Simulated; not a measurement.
## Ba on Cu(111): change of the work function

How does Ba on the fcc site change the work function of Cu(111) as the layer fills?

Program: an electronic-structure code. Level of theory: plane-wave DFT, PBE, built-in PAW. Results are calculated unless marked as measured.

## 1. The structure

The cell holds 4 atoms: 4 Cu. Its edges and angles: a = 2.553 Å, b = 2.553 Å, c = 24.253 Å, α = 90.0°, β = 90.0°, γ = 60.0°. Vacuum lies along c.

## 2. The clean slab

The bare slab comes first, as the zero from which every change is counted. The two lowest layers are held at bulk places and the upper ones relax. The dipole correction removes the false field that a one-sided slab makes across the periodic vacuum, so each face gets a flat vacuum level of its own.

The input, input.yaml:

```yaml
crystal:
  lattice:
    - [2.5526554801, 0.0, 0.0]
    - [1.27632774, 2.2106644929, 0.0]
    - [0.0, 0.0, 24.2527034153]
  atoms:
    - { symbol: Cu, position: [0.0, 0.0, 0.3710926508] }
    - { symbol: Cu, position: [0.3333333333, 0.3333333333, 0.4570308836] }
    - { symbol: Cu, position: [0.6666666667, 0.6666666667, 0.5429691164] }
    - { symbol: Cu, position: [0.0, 0.0, 0.6289073492] }
kpoints:
  mp_grid: { grid: [12, 12, 1] }
hamiltonian:
  xc: pbe
scf:
  occupations: { method: fermi_dirac, width: 0.1 }
  convergence: { dr2_threshold: 1.0e-08 }
efield:
  axis: 3
  dipole_correction: true
  ramp_position: 0.97
  ramp_width: 0.06
relax:
  f_tol: 0.02
  max_steps: 60
  constraints: [{ sites: [0, 1] }]
output:
  write_potential: true
  write_density: true
  volumetric_format: npy
```

On the command line:

```console
dft run input.yaml --threads 4 --pin off --max-ram 16384MiB --backend cpu --events-out ev --progress --plain --runs-dir out
```

Numbers of over 12 decimals in the logs are rounded to 6 here.

The log of the run:

```text
Engine: dft, aarch64-unknown-linux-gnu
Pseudopotentials: kind: paw
Pseudopotential: Cu, paw, valence charge 19, recommended cutoff 420 eV (normal), Cu.paw
Functional definition: PBE
  parameter kappa = 0.804
  parameter beta = 0.066725
  exchange = pbe_x(kappa = kappa, mu = beta*pi^2/3)
  correlation = pbe_c(beta = beta)
Crystal: 4 atoms, lattice volume = 136.860 Å³
Basis set: ecut = 420 eV, 2739 PW (Γ), exchange–correlation on 36×36×360 points (8 copies of the dense FFT grid, shifted against one another)
Bands: 46, of which v1, the nominal top of the filled ones, is band 38 counted from 1 (37 counted from 0)
Symmetry: 6 space group operations
k-points: 19 of 144 (time reversal used)
Non-local potential: Cu, projectors of the file, l = 0: 3, l = 1: 2, l = 2: 3, l = 3: 1
PAW form: soft (Blöchl's): semilocal exchange-correlation on the pseudo side does not see the compensation charge
PAW one-centre angular grid: Cu, 590 points (default); XC on 64 Gauss nodes
Initial density: superposition of atomic densities (neutral atoms: chi_scale 0, normalization atom), corrected by the library's trained network
Initial wavefunctions: pseudopotential atomic-orbital guess
Functional: x = pbe(κ = 0.804, μ = 0.219515), c = pbe(β = 0.066725)
SCF iter   1: F=—  HF=-26499.782585 eV  |F-HF|=—  |Δ(HF+E_count)|=         —  Δρ=1.47e-3  dr2=6.66e-3  ethr=1.77e-3  p=0.000 e·Å  D=5.28e-14 V/Å  ΔV_dip=-0.00 eV  dr2_dipole=2.85e-8  V_vac-E_F(+/−)=4.73/4.73 eV  ⟨swp⟩=8.5  Hψ=3842  notcnv=0  defer=14
efield: sawtooth ramp at fractional position 0.9700 (set: `efield.ramp_position`, or a place that a band, a saddle search or an elastic batch's reference lends), width 0.0600; the density the first Hamiltonian is built on has a dipole p = 0.000 e·Å; the dipole correction subtracts the counter field D = 5.28e-14 V/Å, which shifts the + side's vacuum level by -0.00 eV against the − side's; the planar-averaged density in the ramp window peaks in size at 4.1e-5 e/Å³
preconditioner: auto → LDOS  [insulator: Δε(μ)=0.354 eV  Ē_g=8.430 eV  σ=0.100 eV  W_gap=0.62  n_scr=18 (ndim 8)  ℏωp=21.1 eV  f_vac=0.614  D(μ)=1.13/eV (n_scr^D=8)  ε∞_Penn≈7.2  β→1.0]
SCF iter   2: F=—  HF=-26499.789730 eV  |F-HF|=—  |Δ(HF+E_count)|=   7.15e-3  Δρ=2.64e-3  dr2=1.12e-2  ethr=8.77e-6  p=0.000 e·Å  D=7.48e-6 V/Å  ΔV_dip=-0.00 eV  dr2_dipole=6.78e-8  V_vac-E_F(+/−)=4.82/4.82 eV  ⟨swp⟩=2.9  Hψ=2151  notcnv=0  defer=27
SCF iter   3: F=—  HF=-26499.788157 eV  |F-HF|=—  |Δ(HF+E_count)|=   1.57e-3  Δρ=2.15e-3  dr2=3.58e-3  ethr=8.77e-6  p=-0.000 e·Å  D=-6.60e-6 V/Å  ΔV_dip=0.00 eV  dr2_dipole=3.87e-9  V_vac-E_F(+/−)=4.78/4.78 eV  ⟨swp⟩=2.0  Hψ=1532  notcnv=0  defer=27
SCF iter   4: F=—  HF=-26499.787332 eV  |F-HF|=—  |Δ(HF+E_count)|=   8.24e-4  Δρ=2.43e-4  dr2=1.31e-4  ethr=4.72e-6  p=-0.000 e·Å  D=-1.36e-6 V/Å  ΔV_dip=0.00 eV  dr2_dipole=1.44e-9  V_vac-E_F(+/−)=4.77/4.77 eV  ⟨swp⟩=2.0  Hψ=1282  notcnv=0  defer=27
SCF iter   5: F=—  HF=-26499.787315 eV  |F-HF|=—  |Δ(HF+E_count)|=   1.71e-5  Δρ=1.75e-4  dr2=3.18e-5  ethr=1.73e-7  p=-0.000 e·Å  D=-7.63e-8 V/Å  ΔV_dip=0.00 eV  dr2_dipole=4.91e-13  V_vac-E_F(+/−)=4.78/4.78 eV  ⟨swp⟩=2.1  Hψ=1339  notcnv=0  defer=27
SCF iter   6: F=—  HF=-26499.787332 eV  |F-HF|=—  |Δ(HF+E_count)|=   1.71e-5  Δρ=1.60e-4  dr2=2.49e-5  ethr=4.18e-8  p=0.000 e·Å  D=1.03e-7 V/Å  ΔV_dip=-0.00 eV  dr2_dipole=2.58e-12  V_vac-E_F(+/−)=4.78/4.78 eV  ⟨swp⟩=2.3  Hψ=1426  notcnv=0  defer=27
SCF iter   7: F=—  HF=-26499.787333 eV  |F-HF|=—  |Δ(HF+E_count)|=   5.61e-7  Δρ=5.82e-5  dr2=3.29e-6  ethr=3.27e-8  p=0.000 e·Å  D=6.31e-8 V/Å  ΔV_dip=-0.00 eV  dr2_dipole=1.99e-12  V_vac-E_F(+/−)=4.78/4.78 eV  ⟨swp⟩=2.3  Hψ=1131  notcnv=0  defer=27
SCF iter   8: F=—  HF=-26499.787328 eV  |F-HF|=—  |Δ(HF+E_count)|=   4.62e-6  Δρ=1.25e-5  dr2=1.97e-7  ethr=4.33e-9  p=-0.000 e·Å  D=-1.65e-8 V/Å  ΔV_dip=0.00 eV  dr2_dipole=1.97e-13  V_vac-E_F(+/−)=4.78/4.78 eV  ⟨swp⟩=2.1  Hψ=1227  notcnv=0  defer=27
SCF iter   9: F=-26499.787329 eV  HF=-26499.787329 eV  |F-HF|=4.40e-9  |Δ(HF+E_count)|=   1.91e-7  Δρ=2.14e-6  dr2=4.91e-9  ethr=1.32e-11  p=0.000 e·Å  D=1.41e-7 V/Å  ΔV_dip=-0.00 eV  dr2_dipole=3.27e-12  V_vac-E_F(+/−)=4.79/4.79 eV  ⟨swp⟩=8.3  Hψ=6785  notcnv=0
SCF 1 converged in 9 iterations: F = -26499.787329 eV  dr2 = 4.91e-9
  greatest PAW one-centre occupation: 1.000 electrons in one spin orbital (limit 2), on the Cu atom at site 3 (counted from 0), in its partial waves of l = 0
relax step   1: F+E_penalty+E_count = -26499.78732861 eV  Δ(F+E_penalty+E_count) = +0.000e0 eV  max|allowed force component| = 1.263e-2 eV/Å  Δτ_max = 0.0000 Å  (9 SCF iters, accepted)
NSCF: frozen V_eff on 19 k-points
the band table was solved once a step of the walk had ended and its energy, with any forces and stress, was formed, with the checks that follow a solve (4566 applications of the Hamiltonian). They found nothing against the state; the energy, forces and stress were not computed again (output.eigenvalues in the input reference)
WARN: The input density's exchange-correlation potential varies sharply where the density is thin. Do not read a vacuum level from v_tot or v_xc, or from such a field of the output density. On a cell that repeats whose density bears no net charge and no dipole along the vacuum's axis use v_es (v_loc + v_h of the components); under efield.dipole_correction with no amplitude use v_es + v_field, which holds any external [...]
SCF converged after 9 iterations
Free energy (F): -26499.787329 eV
Harris-Foulkes:  -26499.787329 eV  (|F-HF|=4.40e-9)
Internal energy: -26499.748950 eV  (E = F + TS)
E sigma→0 (E₀):  -26499.768139 eV
Entropy (-TS):   -0.038378 eV (-9.595 meV/atom)
Fermi energy:    2.702448 eV
Dipole field:    D = -0.000003 V/Å  (p = -0.000002 e·Å, saw-weighted, corrected)
Work function:   Φ+ = 4.7859 eV   Φ− = 4.7858 eV
Levels:          The Fermi level and band energies are counted from a zero that moves with the ramp; work functions are not
--- Per-component energies (eV) ---
  E_band       = -2495.104472
  E_kinetic    = 1198.592197
  E_local      = -181627.940557  (includes V_loc(G=0)·N_el)
  E_nonlocal   = 1563.718188
  E_hartree    = 89322.477451
  E_xc         = -355.976174
  E_vxc        = -459.154348  (∫ρ·V_xc dr)
  E_paw        = -6655.772125  (= ΣΔE_a)
  E_vpaw       = -1815.295425  (= ΣTr[D̂ρ^β])
  E_aug_tail   = 0.001085  (compensation charges beyond the density's cutoff)
  E_efield     = 0.000000  (sawtooth field / dipole correction)
  E_vefield    = 0.000000  (∫n·V_field dr)
  E_ewald      = 70055.150985
  E_smearing   = -0.038378  (= −TS)
  E_closure    = -0.000000  (closes the sum)
  Σ components = -26499.787329   (vs F -26499.787329, Δ=0.00e0)
--- Forces (eV/Å), atoms counted from 1 ---
  atom   1  Cu     0.00000000     0.00000000     0.01262860
  atom   2  Cu     0.00000000     0.00000000     0.00864278
  atom   3  Cu    -0.00000000     0.00000000    -0.00864300
  atom   4  Cu    -0.00000000    -0.00000000    -0.01263042
  max |Σ_I F_I| component: 2.04e-6 eV/Å
--- Band table (eV; the first three rows and the last of 19) ---
  k-point 0: bands = [... 34 lower, 0.7015, 0.9883, 0.9883, 1.1278, 1.1278, 1.4792, 2.4508, 6.9317, ... 4 higher]
  k-point 1: bands = [... 34 lower, 0.7069, 0.7722, 0.9591, 0.9858, 1.1309, 1.9111, 3.0010, 7.1104, ... 4 higher]
  k-point 2: bands = [... 34 lower, 0.6428, 0.7099, 0.9780, 1.1384, 1.2113, 2.6414, 4.1277, 7.6456, ... 4 higher]
  k-point 18: bands = [... 34 lower, 1.0442, 1.0505, 6.1270, 6.3749, 6.3749, 7.1516, 7.1516, 7.9011, ... 4 higher]
--- Relaxed structure (1 steps of the walk, 1 accepted, 0 SCFs on fresh bases) ---
  F+E_penalty+E_count = -26499.78732861 eV   max|allowed force component| = 1.263e-2 eV/Å
  atoms:
    - { symbol: Cu, position: [0.0, 0.0, 0.3710926508] }
    - { symbol: Cu, position: [0.333333, 0.333333, 0.4570308836] }
    - { symbol: Cu, position: [0.666667, 0.666667, 0.5429691164] }
    - { symbol: Cu, position: [0.0, 0.0, 0.6289073492] }
```

It took 4.4 s on 4 threads of Arm Neoverse V1, shared host; peak memory 0.47 GiB; 17 s of CPU time.

No atom moved by 0.005 Å in the relaxation.

This step gave:

```yaml
energy_at_zero_smearing: -26499.7681 eV
work_function_upper_face: 4.786 eV
dipole_along_the_normal: -2.12e-6 e·Å
```

Running mean over 2.084 Å of the planar mean; the ramp of the sawtooth is left out. Table of electron's electrostatic potential energy less the Fermi level by z:

z (Å), electron's electrostatic potential energy less the Fermi level (eV) and a bar from the least value:
```
      3.0       4.79 ##############################
      3.5       4.79 ##############################
      4.0       4.79 ##############################
      4.5       4.78 ##############################
      5.0       4.78 ##############################
      5.5       4.77 ##############################
      6.0       4.73 ##############################
      6.5       4.60 ##############################
      7.0       4.11 #############################
      7.5       2.00 ########################
      8.0      -2.75 #############
      8.5      -7.12 ####
      9.0      -8.54 #
      9.5      -8.74 
     10.0      -8.78 
     10.5      -8.81 
     11.0      -8.83 
     11.5      -8.82 
     12.0      -8.81 
     12.5      -8.81 
     13.0      -8.82 
     13.5      -8.82 
     14.0      -8.79 
     14.5      -8.76 
     15.0      -8.69 
     15.5      -8.16 #
     16.0      -5.25 ########
     16.5      -0.20 ###################
     17.0       3.41 ###########################
     17.5       4.43 #############################
     18.0       4.68 ##############################
     18.5       4.76 ##############################
     19.0       4.78 ##############################
     19.5       4.78 ##############################
     20.0       4.79 ##############################
     20.5       4.79 ##############################
     21.0       4.79 ##############################
```

The work function of the upper face is 4.79 eV.

(Continued in part 2 of 3.)

[Logs are printed without paths, hosts, clocks, repeated set-up lines and the standing remarks that a program may print on its own settings, such as how far it seeks lower states.]

[Hosts, paths, dates, database ids (printed as entryN), source tags and the programs' standing remarks are cut or masked in the printed files.]

[Maps of the electrostatic potential energy from the program leave out the sawtooth potential of an applied field or a dipole correction, so their vacuum need not be flat; planar profiles and work functions include it.]
